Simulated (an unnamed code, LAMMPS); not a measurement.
# Liquid acetonitrile at 293 K (102 atoms): a short ab initio trajectory, part 2 of 3

How do the atoms of liquid acetonitrile at 293 K (102 atoms) move, and what local order do they keep?

unnamed code; Kohn-Sham DFT, PBE+D4, PAW (set soft_2), plane waves.

The cell: 34 C, 17 N and 51 H. The network of contacts between molecules at the start is that of the classical potential that made the cell. The density was typed from a rule of thumb and may lie off the real one at this temperature. The Brillouin zone is sampled at Γ only, in a cell whose shortest periodic width is 11 Å.

So far. Step 3 (Single point at the start): Neighbours are counted within 1.34 Å (H-C), 1.85 Å (C-C), 1.62 Å (C-N).

## 4. Dynamics at 293 K

A Nosé–Hoover thermostat steers the temperature while disturbing the dynamics little. The time step is 0.5 fs, short enough for the stretching of bonds to hydrogen.

The input, input.yaml:

```yaml
crystal:
  lattice:
    - [11.38169, 0.0, 0.0]
    - [0.0, 11.38169, 0.0]
    - [0.0, 0.0, 11.38169]
  atoms:
    [... the 102 atom lines of step 3 ...]
kpoints:
  mp_grid: { grid: [1, 1, 1] }
hamiltonian:
  xc: pbe
  dispersion: d4
scf:
  occupations: { method: fermi_dirac, width: 0.05 }
output:
  forces: true
md:
  timestep: 0.5
  n_steps: 554
  ensemble: nvt_nose_hoover
  temperature: 293
  initial_velocities: maxwell_boltzmann
  seed: 5886
```

Started as:

```sh
$ dft run input.yaml --threads 4 --pin off --max-ram 8192MiB --backend cpu --events-out ev --progress --plain --runs-dir out
```

Numbers of over 12 decimals in the logs are rounded to 6 here.

Output:

```text
Warning: md: disabling space-group detection — thermal motion breaks the input geometry's symmetry, so no spatial operation reduces the k-mesh or symmetrises the density; time reversal is kept, so that k and −k are solved as one point where they differ and the mesh holds both, and exact exchange and, on two spinor components, a DFT+U term hold to it where the run has them: [...]
[...]
Crystal: 102 atoms, lattice volume = 1474.417 Å³
Basis set: ecut = 420 eV, 28671 PW (Γ), exchange–correlation on 160×160×160 points (8 copies of the dense FFT grid, shifted against one another)
Bands: 238, of which v1, the nominal top of the filled ones, is band 136 counted from 1 (135 counted from 0)
Symmetry: 1 space group operations
k-points: 1
[...]
SCF iter   1: F=—  HF=-15869.528242 eV  |F-HF|=—  |Δ(HF+E_count)|=         —  Δρ=3.21e-3  dr2=2.09e-1  ethr=1.77e-3  ⟨swp⟩=6.0  Hψ=1082  notcnv=0  defer=31
[...]
SCF iter  10: F=-15869.575289 eV  HF=-15869.575289 eV  |F-HF|=2.99e-8  |Δ(HF+E_count)|=   9.42e-8  Δρ=1.89e-6  dr2=6.34e-8  ethr=3.68e-11  ⟨swp⟩=4.0  Hψ=616  notcnv=0
SCF 1 converged in 10 iterations: F = -15869.575289 eV  dr2 = 6.34e-8
[...]
md step     0: t =     0.00 fs  T =   293.0 K  F+E_penalty+E_count = -15869.57528932 eV  E_kin = 3.825191 eV  conserved = -15865.75009817 eV  (10 SCF iters)
[... from here on, the SCF cycles and remarks between the steps are left out ...]
md step     1: t =     0.50 fs  T =   298.6 K  F+E_penalty+E_count = -15869.64951519 eV  E_kin = 3.898310 eV  conserved = -15865.75120485 eV  (9 SCF iters, 3 dispersion substeps)
md step     2: t =     1.00 fs  T =   306.7 K  F+E_penalty+E_count = -15869.75662675 eV  E_kin = 4.003711 eV  conserved = -15865.75291102 eV  (9 SCF iters, 3 dispersion substeps)
md step     3: t =     1.50 fs  T =   315.1 K  F+E_penalty+E_count = -15869.86887966 eV  E_kin = 4.114174 eV  conserved = -15865.75468640 eV  (9 SCF iters, 3 dispersion substeps)
md step     4: t =     2.00 fs  T =   321.8 K  F+E_penalty+E_count = -15869.95697825 eV  E_kin = 4.201013 eV  conserved = -15865.75591632 eV  (9 SCF iters, 3 dispersion substeps)
md step     5: t =     2.50 fs  T =   325.0 K  F+E_penalty+E_count = -15869.99967072 eV  E_kin = 4.243392 eV  conserved = -15865.75617920 eV  (5 SCF iters, 3 dispersion substeps)
md step     6: t =     3.00 fs  T =   324.4 K  F+E_penalty+E_count = -15869.99039484 eV  E_kin = 4.234791 eV  conserved = -15865.75542971 eV  (4 SCF iters, 3 dispersion substeps)
md step     7: t =     3.50 fs  T =   320.5 K  F+E_penalty+E_count = -15869.93829452 eV  E_kin = 4.184083 eV  conserved = -15865.75394246 eV  (4 SCF iters, 3 dispersion substeps)
md step     8: t =     4.00 fs  T =   314.9 K  F+E_penalty+E_count = -15869.86424565 eV  E_kin = 4.111706 eV  conserved = -15865.75215706 eV  (4 SCF iters, 3 dispersion substeps)
md step     9: t =     4.50 fs  T =   309.7 K  F+E_penalty+E_count = -15869.79414145 eV  E_kin = 4.043061 eV  conserved = -15865.75057037 eV  (4 SCF iters, 3 dispersion substeps)
md step    10: t =     5.00 fs  T =   306.5 K  F+E_penalty+E_count = -15869.75123021 eV  E_kin = 4.000957 eV  conserved = -15865.74962668 eV  (9 SCF iters, 3 dispersion substeps)
md step    11: t =     5.50 fs  T =   306.3 K  F+E_penalty+E_count = -15869.74921976 eV  E_kin = 3.998844 eV  conserved = -15865.74958357 eV  (4 SCF iters, 3 dispersion substeps)
md step    12: t =     6.00 fs  T =   309.2 K  F+E_penalty+E_count = -15869.78835759 eV  E_kin = 4.036999 eV  conserved = -15865.75041076 eV  (4 SCF iters, 3 dispersion substeps)
md step    13: t =     6.50 fs  T =   314.3 K  F+E_penalty+E_count = -15869.85599691 eV  E_kin = 4.103089 eV  conserved = -15865.75179021 eV  (4 SCF iters, 3 dispersion substeps)
md step    14: t =     7.00 fs  T =   319.9 K  F+E_penalty+E_count = -15869.93145685 eV  E_kin = 4.176916 eV  conserved = -15865.75323609 eV  (4 SCF iters, 3 dispersion substeps)
md step    15: t =     7.50 fs  T =   324.6 K  F+E_penalty+E_count = -15869.99347907 eV  E_kin = 4.237691 eV  conserved = -15865.75427357 eV  (5 SCF iters, 3 dispersion substeps)
md step    16: t =     8.00 fs  T =   327.2 K  F+E_penalty+E_count = -15870.02747952 eV  E_kin = 4.271086 eV  conserved = -15865.75464373 eV  (4 SCF iters, 3 dispersion substeps)
md step    17: t =     8.50 fs  T =   327.3 K  F+E_penalty+E_count = -15870.02943338 eV  E_kin = 4.273009 eV  conserved = -15865.75441450 eV  (4 SCF iters, 3 dispersion substeps)
md step    18: t =     9.00 fs  T =   325.4 K  F+E_penalty+E_count = -15870.00483873 eV  E_kin = 4.248684 eV  conserved = -15865.75385977 eV  (5 SCF iters, 3 dispersion substeps)
md step    19: t =     9.50 fs  T =   322.4 K  F+E_penalty+E_count = -15869.96451020 eV  E_kin = 4.208685 eV  conserved = -15865.75322477 eV  (5 SCF iters, 3 dispersion substeps)
md step    20: t =    10.00 fs  T =   319.0 K  F+E_penalty+E_count = -15869.92057676 eV  E_kin = 4.165007 eV  conserved = -15865.75264449 eV  (9 SCF iters, 3 dispersion substeps)
md step    21: t =    10.50 fs  T =   316.2 K  F+E_penalty+E_count = -15869.88390478 eV  E_kin = 4.128384 eV  conserved = -15865.75225647 eV  (5 SCF iters, 3 dispersion substeps)
md step    22: t =    11.00 fs  T =   314.5 K  F+E_penalty+E_count = -15869.86164843 eV  E_kin = 4.105778 eV  conserved = -15865.75225174 eV  (4 SCF iters, 3 dispersion substeps)
md step    23: t =    11.50 fs  T =   313.9 K  F+E_penalty+E_count = -15869.85441728 eV  E_kin = 4.097688 eV  conserved = -15865.75274310 eV  (5 SCF iters, 3 dispersion substeps)
md step    24: t =    12.00 fs  T =   313.8 K  F+E_penalty+E_count = -15869.85470514 eV  E_kin = 4.096703 eV  conserved = -15865.75363379 eV  (5 SCF iters, 3 dispersion substeps)
[...]
md step   547: t =   273.50 fs  T =   234.4 K  F+E_penalty+E_count = -15869.99326542 eV  E_kin = 3.060164 eV  conserved = -15865.75455181 eV  (4 SCF iters, 3 dispersion substeps)
md step   548: t =   274.00 fs  T =   233.9 K  F+E_penalty+E_count = -15869.98755754 eV  E_kin = 3.053708 eV  conserved = -15865.75492661 eV  (4 SCF iters, 3 dispersion substeps)
md step   549: t =   274.50 fs  T =   234.1 K  F+E_penalty+E_count = -15869.99056832 eV  E_kin = 3.056143 eV  conserved = -15865.75515952 eV  (4 SCF iters, 3 dispersion substeps)
md step   550: t =   275.00 fs  T =   234.7 K  F+E_penalty+E_count = -15869.99876997 eV  E_kin = 3.064040 eV  conserved = -15865.75515343 eV  (9 SCF iters, 3 dispersion substeps)
md step   551: t =   275.50 fs  T =   235.7 K  F+E_penalty+E_count = -15870.01246137 eV  E_kin = 3.077641 eV  conserved = -15865.75496257 eV  (4 SCF iters, 3 dispersion substeps)
md step   552: t =   276.00 fs  T =   237.5 K  F+E_penalty+E_count = -15870.03496560 eV  E_kin = 3.100124 eV  conserved = -15865.75473168 eV  (4 SCF iters, 3 dispersion substeps)
md step   553: t =   276.50 fs  T =   240.2 K  F+E_penalty+E_count = -15870.07045162 eV  E_kin = 3.135501 eV  conserved = -15865.75461606 eV  (5 SCF iters, 3 dispersion substeps)
md step   554: t =   277.00 fs  T =   244.1 K  F+E_penalty+E_count = -15870.12142799 eV  E_kin = 3.186150 eV  conserved = -15865.75474455 eV  (9 SCF iters, 3 dispersion substeps)
NSCF: frozen V_eff on 1 k-points
the band table was solved once a step of the walk had ended and its energy, with any forces and stress, was formed, with the checks that follow a solve (955 applications of the Hamiltonian). They found nothing against the state; the energy, forces and stress were not computed again (output.eigenvalues in the input reference)
SCF converged after 9 iterations
Free energy (F): -15870.121428 eV
[...]
Internal energy: -15870.121428 eV  (E = F + TS)
E sigma→0 (E₀):  -15870.121428 eV
Fermi energy:    -0.607747 eV
[...]
--- Forces (eV/Å), atoms counted from 1 ---
  atom   1  C     -0.20975215     0.26702442    -1.08651002
  atom   2  C      1.50880092    -0.31983835     1.49442689
  atom   3  N     -1.88830124     0.32538715    -0.57786142
  atom   4  H      0.53752963    -0.26560740    -0.09025517
  atom   5  H     -0.06163469     0.22252301     0.37254912
  atom   6  H      0.14973574    -0.08187583    -0.32227816
  atom   7  C      0.82276440     1.08257634     0.19624811
  atom   8  C     -0.25852546    -0.97398436    -1.34416319
  atom   9  N      0.26995893     0.20256735     0.60536901
  atom  10  H     -0.06673656     0.40339933    -0.28406613
  atom  11  H     -1.62919072    -0.35825404     0.79085079
  atom  12  H      0.85125210    -0.31960129     0.00780870
  atom  13  C     -0.92146242    -0.61169234    -1.09938038
  atom  14  C     -0.82174036    -0.92172295     1.38138759
[...]
atom 101  H      1.19500245    -0.50032303     0.09544482
  atom 102  H     -0.05373599     0.56511861    -1.30671961
  max |Σ_I F_I| component: 1.69e-4 eV/Å
--- Band table (eV) ---
[...]
--- MD trajectory: 554 steps, t = 0.0 → 277.0 fs ---
  final state: T = 244.1 K   F+E_penalty+E_count = -15870.12142799 eV   E_kin = 3.186150 eV
  conserved energy: peak-to-peak 8.088e-3 eV (7.929e-5 eV/atom) over 277.0 fs
```

The job ended after 42 min (4 threads of Arm Neoverse V2, shared host; peak memory 1.4 GiB).

The program notes that it switched symmetry off.

Rows from the run:

```
time (fs)  T (K)  potential (meV/atom)  conserved (meV/atom)
      0.0    293                   0.0                  0.00
     18.5    311                  -2.4                 -0.04
     37.0    293                  -0.3                 -0.01
     55.5    328                  -5.3                 -0.04
     74.0    292                  -1.1                 -0.02
     92.5    317                  -5.1                 -0.04
    111.0    281                  -1.4                 -0.03
    129.5    295                  -4.3                 -0.03
    147.5    288                  -4.5                 -0.04
    166.0    292                  -6.4                 -0.05
    184.5    273                  -5.2                 -0.03
    203.0    271                  -6.2                 -0.06
    221.5    286                  -9.2                 -0.06
    240.0    252                  -5.6                 -0.04
    258.5    269                  -8.3                 -0.06
    277.0    244                  -5.4                 -0.05
```

Mean square displacement from the first frame to the last: C 0.66 Å², N 0.89 Å², H 2.2 Å².

The mean square displacement by time lag:

```
time lag (fs)   C (Å²)  H (Å²)   N (Å²)
          0.5   1.5e-5  1.8e-4   1.2e-5
          6.0  0.00196  0.0197  0.00156
         12.0  0.00644  0.0524  0.00540
         17.5   0.0121  0.0841   0.0108
         23.5   0.0193   0.119   0.0184
         29.0   0.0269   0.173   0.0266
         35.0   0.0370   0.246   0.0373
         40.5   0.0474   0.319   0.0484
         46.5   0.0594   0.400   0.0619
         52.0   0.0708   0.484   0.0753
         58.0   0.0830   0.581   0.0905
         63.5   0.0947   0.665    0.105
         69.5    0.108   0.761    0.122
         75.0    0.122   0.860    0.139
         81.0    0.139   0.980    0.159
         86.5    0.156    1.08    0.178
         92.5    0.175    1.18    0.200
         98.0    0.192    1.28    0.221
        104.0    0.213    1.40    0.243
        109.5    0.234    1.50    0.265
        115.5    0.256    1.61    0.289
        121.0    0.276    1.70    0.311
        127.0    0.297    1.79    0.335
        132.5    0.316    1.88    0.357
        138.5    0.335    1.96    0.380
```

The drift taken off is the plain mean over atoms, not the centre of mass, so with hydrogen in the cell the heavy atoms' values at short lags are too large.

Over the second half of 277 fs the temperature averages 272 K with swings of 13 K r.m.s. The conserved energy stays within 0.079 meV/atom, peak to peak. From first frame to last H has the largest mean square displacement, 2.2 Å² at the end; the farthest move is 2.85 Å. The run spans 0.28 ps, too short for its means to be equilibrium values.

## 5. Local order late in the run

The g(r) is a mean over the second half; what follows it is taken at the last frame.

Bonds before and after, by the cutoffs listed below:

```
pair  bonds before  bonds after  mean before (Å)  mean after (Å)  spread before (Å)  spread after (Å)
 H-C            51           51            1.088           1.098              0.029             0.027
 C-C            17           17            1.459           1.446              0.031             0.020
 C-N            17           17            1.157           1.172              0.016             0.014
```

Density 0.786 g/cm³, 14.46 Å³ an atom.

Mean of 14 frames. Pair distribution functions g(r), in bins of 0.2 Å:

```
r (Å)  total   H-H   H-C   H-N   C-C    C-N   N-N
 1.00   2.11  0.00  6.35  0.00  0.00   0.00  0.00
 1.20   4.01  0.00  7.80  0.00  0.00  12.74  0.00
 1.40   0.87  0.00  0.00  0.00  7.84   0.00  0.00
 1.60   0.15  0.43  0.00  0.00  0.34   0.00  0.00
 1.80   1.65  6.56  0.00  0.01  0.00   0.00  0.00
 2.00   0.69  0.24  1.84  0.09  0.00   0.00  0.00
 2.20   0.78  0.16  2.07  0.32  0.00   0.00  0.00
 2.40   0.23  0.27  0.05  0.86  0.00   0.00  0.00
 2.60   0.62  0.34  0.17  1.18  0.00   2.54  0.00
 2.80   0.44  0.47  0.34  1.25  0.00   0.00  0.00
 3.00   0.65  0.41  0.58  1.98  0.00   0.21  0.06
 3.20   1.10  0.52  0.64  3.66  0.15   1.21  0.06
 3.40   0.93  0.73  0.79  1.20  0.46   1.96  0.49
 3.60   0.96  0.84  0.82  0.89  1.21   1.56  0.95
 3.80   1.06  0.91  0.95  0.94  1.30   1.67  0.79
 4.00   1.10  0.82  1.17  0.89  1.58   1.31  1.25
 4.20   1.10  0.98  1.19  1.04  1.35   0.86  1.60
 4.40   1.05  1.10  1.04  0.95  1.27   0.73  1.73
 4.60   1.17  1.17  1.29  0.92  1.40   0.82  1.38
 4.80   1.12  1.16  1.29  0.78  1.28   0.92  1.00
 5.00   1.10  1.18  1.19  0.85  1.23   0.96  1.19
 5.20   1.05  1.23  1.14  0.80  1.11   0.77  0.78
 5.40   0.97  1.19  1.04  0.75  0.82   0.71  1.06
 5.60   1.00  1.08  1.00  0.83  1.06   0.81  1.67
```

Bonds by pair of elements; cutoffs follow the first minimum of g(r), held within bounds set by covalent radii, and pairs that aren't listed don't count as bonded:

```
pair A-B  cutoff (Å)  bonds  mean length (Å)  spread (Å)  shortest (Å)  B about A  A about B
     H-C        1.34     51             1.10       0.027          1.05          1        1.5
     C-C        1.85     17             1.45        0.02          1.40          1          1
     C-N        1.62     17             1.17       0.014          1.14        0.5          1
```

How many atoms have how many bonded neighbours:

```
element  mean   1   2   4
      C     3   0  17  17
      H     1  51   0   0
      N     1  17   0   0
```

Bond angles (no mean is given where the spread exceeds 20°):

```
angle  count  mean (°)  spread (°)
C-C-H     51       111         3.9
H-C-H     51       108         4.1
C-C-N     17       172         3.6
```

Bond length by coordination (bonds to H left out):

```
element  coordination  atoms  mean bond length (Å)
      C             2     17                  1.31
      C             4     17                  1.45
```

First main peaks of g(r), for some of the pairs, lie near 1.8 Å (H-H), 1.1 Å (H-C), 3.2 Å (H-N), 1.4 Å (C-C) and 1.2 Å (C-N). With the cutoffs above, 50 % of C atoms have 2 and as many 4, all H atoms have 1 and all N atoms have 1 bonded neighbour. The C-C-H angle averages 111° with a spread of 4°.

(Continued in part 3 of 3.)

[Logs are printed without paths, hosts, clocks, repeated set-up lines and the standing remarks that a program may print on its own settings, such as how far it seeks lower states.]

[Hosts, paths, dates, database ids (printed as entryN), source tags and the programs' standing remarks are cut or masked in the printed files.]
